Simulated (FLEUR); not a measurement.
# 3 ML Co on Ru(0001), 3 substrate layers: anisotropy by force theorems, part 2 of 2

Wanted: anisotropy for 3 ML Co on Ru(0001), 3 substrate layers, with the cost of each step.

FLEUR MaX-R8.1; PBE; all-electron FLAPW film, Dirac cores, scalar-relativistic bands.

So far. Step 2 (The magnetic state): After 90 cycles the largest moment stands at 1.88 μB.

**5. Spin–orbit coupling, moments along z**

Level of this step: PBE; all-electron FLAPW film, Dirac cores, scalar-relativistic bands with spin-orbit coupling (FLEUR).

Spin–orbit coupling ties the spins to the lattice and lets orbital moments form.

A new self-consistent run of the start ferro +++, with the moments along z. The k list default-1 (kpts.xml, not shown) is a Γ-centred 27×27×1 mesh.

The input, inp.xml:

```
<?xml version="1.0" encoding="UTF-8" standalone="no"?>
<fleurInput fleurInputVersion="0.39">
   <comment>
      CoRu
   </comment>
   <calculationSetup>
      <cutoffs Kmax="3.66" Gmax="11.0" GmaxXC="11.0" numbands="213"/>
      <scfLoop itmax="150" minDistance="0.00002" maxIterBroyd="15" imix="Anderson" alpha="0.03" precondParam="0.0" spinf="2.0" sdNocoIR="T"/>
      <coreElectrons ctail="T" frcor="F" kcrel="0" coretail_lmax="0"/>
      <xcFunctional name="pbe" relativisticCorrections="F"/>
      <magnetism jspins="2"/>
      <soc l_soc="T" theta="0.0" phi="0.0" spav="F"/>
      <expertModes spex="0" secvar="F"/>
      <geometryOptimization l_f="F" forcealpha="1.0" forcemix="BFGS" epsdisp="0.00001" epsforce="0.00001"/>
      <ldaU l_linMix="F" mixParam="0.05" spinf="1.0"/>
   </calculationSetup>
   <cell>
      <bzIntegration valenceElectrons="93.0" mode="hist" fermiSmearingEnergy="0.00183747">
         <kPointListSelection listName="default-1"/>
         <xi:include xmlns:xi="http://www.w3.org/2001/XInclude" href="kpts.xml"> </xi:include>
      </bzIntegration>
      <xi:include xmlns:xi="http://www.w3.org/2001/XInclude" href="sym.xml"> </xi:include>
      <filmLattice scale="1.0" dVac="24.97" dTilda="27.47">
         <bravaisMatrixFilm>
            <row-1>    5.1132214524806576    -0.0000001170874307</row-1>
            <row-2>   -2.5566106248470737     4.4281797315674236</row-2>
         </bravaisMatrixFilm>
         <vacuumEnergyParameters vacuum="1" spinUp="-.25" spinDown="-.25"/>
         <vacuumEnergyParameters vacuum="2" spinUp="-.25" spinDown="-.25"/>
      </filmLattice>
   </cell>
   <atomSpecies>
      <species name="Ruthenium (Ru)" element="Ru" atomicNumber="44">
         <mtSphere radius="2.4" gridPoints="793" logIncrement="0.016"/>
         <atomicCutoffs lmax="10" lnonsphr="8"/>
         <electronConfig flipSpins="F">
            <coreConfig>(1s1/2) (2s1/2) (2p1/2) (2p3/2) (3s1/2) (3p1/2) (3p3/2) (4s1/2) (3d3/2) (3d5/2)</coreConfig>
            <valenceConfig>(4p1/2) (4p3/2) (5s1/2) (4d3/2) (4d5/2)</valenceConfig>
            <stateOccupation state="(5s1/2)" spinUp="0.500000" spinDown="0.500000"/>
            <stateOccupation state="(4d3/2)" spinUp="1.400000" spinDown="1.400000"/>
            <stateOccupation state="(4d5/2)" spinUp="2.100000" spinDown="2.100000"/>
         </electronConfig>
         <energyParameters s="5" p="5" d="4" f="4"/>
         <lo type="SCLO" l="1" n="4" eDeriv="0"/>
      </species>
      <species name="Cobalt (Co2.000" element="Co" atomicNumber="27">
         <mtSphere radius="2.24" gridPoints="741" logIncrement="0.016"/>
         <atomicCutoffs lmax="8" lnonsphr="6"/>
         <electronConfig flipSpins="F">
            <coreConfig>(1s1/2) (2s1/2) (2p1/2) (2p3/2)</coreConfig>
            <valenceConfig>(3s1/2) (3p1/2) (3p3/2) (4s1/2) (3d3/2) (3d5/2)</valenceConfig>
            <stateOccupation state="(3d3/2)" spinUp="1.5" spinDown="1.3"/>
            <stateOccupation state="(3d5/2)" spinUp="3.0" spinDown="1.2"/>
         </electronConfig>
         <energyParameters s="4" p="4" d="3" f="4"/>
         <lo type="SCLO" l="0" n="3" eDeriv="0"/>
         <lo type="SCLO" l="1" n="3" eDeriv="0"/>
      </species>
   </atomSpecies>
   <atomGroups>
      <atomGroup species="Ruthenium (Ru)">
         <filmPos label="                   1">.0000000000 .0000000000 -9.6834724642</filmPos>
         <force calculate="T" relaxXYZ="TTT"/>
      </atomGroup>
      <atomGroup species="Ruthenium (Ru)">
         <filmPos label="                   2">-1.000/3.000 1.000/3.000 -5.6379353008</filmPos>
         <force calculate="T" relaxXYZ="TTT"/>
      </atomGroup>
      <atomGroup species="Ruthenium (Ru)">
         <filmPos label="                   3">.0000000000 .0000000000 -1.5923981375</filmPos>
         <force calculate="T" relaxXYZ="TTT"/>
      </atomGroup>
      <atomGroup species="Cobalt (Co2.000">
         <filmPos label="                   4">-1.000/3.000 1.000/3.000 2.3066884361</filmPos>
         <force calculate="T" relaxXYZ="TTT"/>
      </atomGroup>
      <atomGroup species="Cobalt (Co2.000">
         <filmPos label="                   5">.0000000000 .0000000000 5.9950804502</filmPos>
         <force calculate="T" relaxXYZ="TTT"/>
      </atomGroup>
      <atomGroup species="Cobalt (Co2.000">
         <filmPos label="                   6">-1.000/3.000 1.000/3.000 9.6834724642</filmPos>
         <force calculate="T" relaxXYZ="TTT"/>
      </atomGroup>
   </atomGroups>
   <output dos="F" band="F" slice="F">
      <bandDOS minEnergy="-.5*Htr" maxEnergy="0.5*Htr" sigma="0.015" storeEVData="T"/>
      <plotting iplot="0" polar="F">
         <plot TwoD="T" vec1="  1.0  0.0  0.0" vec2="  0.0  1.0  0.0" vec3="  0.0  0.0  1.0" zero="  0.0  0.0 -0.5" file="plot"/>
      </plotting>
      <moessbauerParams electricFieldGradient="F" isomerShift="F" coreHyperfine="F" valenceHyperfine="F"/>
   </output>
</fleurInput>
```

The input, crystal.txt:

```
CoRu
&input film=T cartesian=F /
2.70580026699  -0.00000006196  0.00000000000
-1.35290007984  2.34329179976  0.00000000000
0.00000000000  0.00000000000  1.00000000000
1.8897261246
1.0 1.0 1.0

6
44 0.00000000000  0.00000000000  -9.68347246424
44 0.66666666667  0.33333333333  -5.63793530085
44 0.00000000000  0.00000000000  -1.59239813747
27 0.66666666667  0.33333333333  2.30668843608 : 2.000
27 0.00000000000  0.00000000000  5.99508045016 : 2.000
27 0.66666666667  0.33333333333  9.68347246424 : 2.000

&soc 0.0000000 0.0000000 /
&kpt div1=27 div2=27 div3=1 gamma=T /
```

Launch:

```sh
OMP_NUM_THREADS=1 inpgen -f crystal.txt > inpgen.log  # inp.xml is then edited as shown
OMP_NUM_THREADS=1 mpirun -n 4 fleur_MPI > fleur.log
```

Log:

```text
[banner, memory and clock lines left out]
Welcome to FLEUR        (www.flapw.de)
      MaX-Release 8.1          (www.max-centre.eu)

 ========== k-point set info ==========
 Selected k-point list: default-1
 k-point list type: mesh
 0 x 0 x 0
 Number of k points: 248

 [... set-up left out ...]
 Iteration:     1   Distance:      41.82438968 me/bohr^3
 Iteration:     2   Distance:      97.15378270 me/bohr^3
 Iteration:     3   Distance:      67.34509308 me/bohr^3
 Iteration:     4   Distance:      52.52390670 me/bohr^3
 Iteration:     5   Distance:      62.01054685 me/bohr^3
 Iteration:     6   Distance:      62.91154509 me/bohr^3
 Iteration:     7   Distance:      58.51367336 me/bohr^3
 Iteration:     8   Distance:      56.90202457 me/bohr^3
[... lines left out ...]
[... 20 iterations left out ...]
[... lines left out ...]
 Iteration:    35   Distance:      14.88575113 me/bohr^3
 Iteration:    36   Distance:      12.24260522 me/bohr^3
 Iteration:    37   Distance:       7.65296565 me/bohr^3
 Iteration:    38   Distance:       7.90931390 me/bohr^3
 Iteration:    39   Distance:       3.65045371 me/bohr^3
 Iteration:    40   Distance:       3.36270087 me/bohr^3

--- out.xml (last complete iteration) ---
<iteration numberForCurrentRun="   40" overallNumber="   40">
         [... left out ...]
         <bandgap value="0.0000000027" units="eV"/>
         <sumValenceSingleParticleEnergies value="-108.0763333263" units="Htr"/>
         <FermiEnergy value="-0.1661329607" units="Htr"/>
         [... left out ...]
         <magneticMomentsInMTSpheres units="muBohr">
            <globalMagMoment atomType="1" vec="0.00000   0.00000  -0.02305"/>
            <globalMagMoment atomType="2" vec="0.00000   0.00000  -0.07463"/>
            <globalMagMoment atomType="3" vec="0.00000   0.00000   0.01812"/>
            <globalMagMoment atomType="4" vec="0.00000   0.00000   1.55736"/>
            <globalMagMoment atomType="5" vec="0.00000   0.00000   1.87622"/>
            <globalMagMoment atomType="6" vec="0.00000   0.00000   2.01737"/>
         </magneticMomentsInMTSpheres>
         <orbitalMomentsInMTSpheres units="muBohr">
            <globalMagMoment atomType="1" vec="0.00000   0.00000   0.00191"/>
            <globalMagMoment atomType="2" vec="0.00000   0.00000  -0.00137"/>
            <globalMagMoment atomType="3" vec="0.00000   0.00000  -0.00049"/>
            <globalMagMoment atomType="4" vec="0.00000   0.00000   0.09254"/>
            <globalMagMoment atomType="5" vec="0.00000   0.00000   0.10944"/>
            <globalMagMoment atomType="6" vec="0.00000   0.00000   0.15400"/>
         </orbitalMomentsInMTSpheres>
         [... left out ...]
         <totalEnergy value="   -17775.9265159330" units="Htr">
            <sumOfEigenvalues value="   -10625.6762192751">
               <coreElectrons value="-10517.5998859489"/>
               <valenceElectrons value="-108.0763333263"/>
            </sumOfEigenvalues>
         [... left out ...]
            <freeEnergy value="-17775.9286201067"/>
            <extrapolationTo0K value="-17775.9275680199"/>
         </totalEnergy>
         <densityConvergence units="me/bohr^3">
            <chargeDensity spin="1" distance="0.9804470579"/>
            <chargeDensity spin="2" distance="2.8029482529"/>
            <overallChargeDensity distance="3.3627008653"/>
            <spinDensity distance="2.5155185497"/>
         </densityConvergence>
      </iteration>
```

Run time: 72 min. Hardware: 4 MPI ranks of Arm Neoverse V2, shared host; peak memory 2.5 GiB.

The run was cut off at its time limit.

After 40 cycles the density distance stands at 3.4 me/bohr³, above the threshold of 2e-05.

**6. Results**

```json
{"reference state": "ferromagnetic, with opposed induced moments", "largest sphere moment": "1.88 μB", "easy direction of those tried": "z", "energy along x less z, force theorem": "0.285 meV a primitive cell"}
```

In words: By the force theorem the moments prefer z; shape anisotropy is not in it, and in a film it favours the plane. The difference for the second direction goes from 0.10 meV (mesh 17×17×1, 189 states, 19 min of CPU time) to 0.29 meV (mesh 27×27×1, 189 states, 46 min), so it is not converged. The self-consistent run with spin–orbit coupling gave no result. The state was typed, and no other order was converged beside it, so it need not be the ground state. A substrate of 3 unrelaxed layers is a model; thickness and relaxation can move these numbers.

[Logs and program files are shortened in this print: banners, set-up blocks, solver, clock and traceback lines can be left out without a mark of their own.]

[Logs are printed without paths, hosts, clocks, repeated set-up lines and the standing remarks that a program may print on its own settings, such as how far it seeks lower states.]

[Hosts, paths, dates, database ids (printed as entryN), source tags and the programs' standing remarks are cut or masked in the printed files.]

[Where a cell is said to come from a database of computed structures, the database is the Materials Project.]
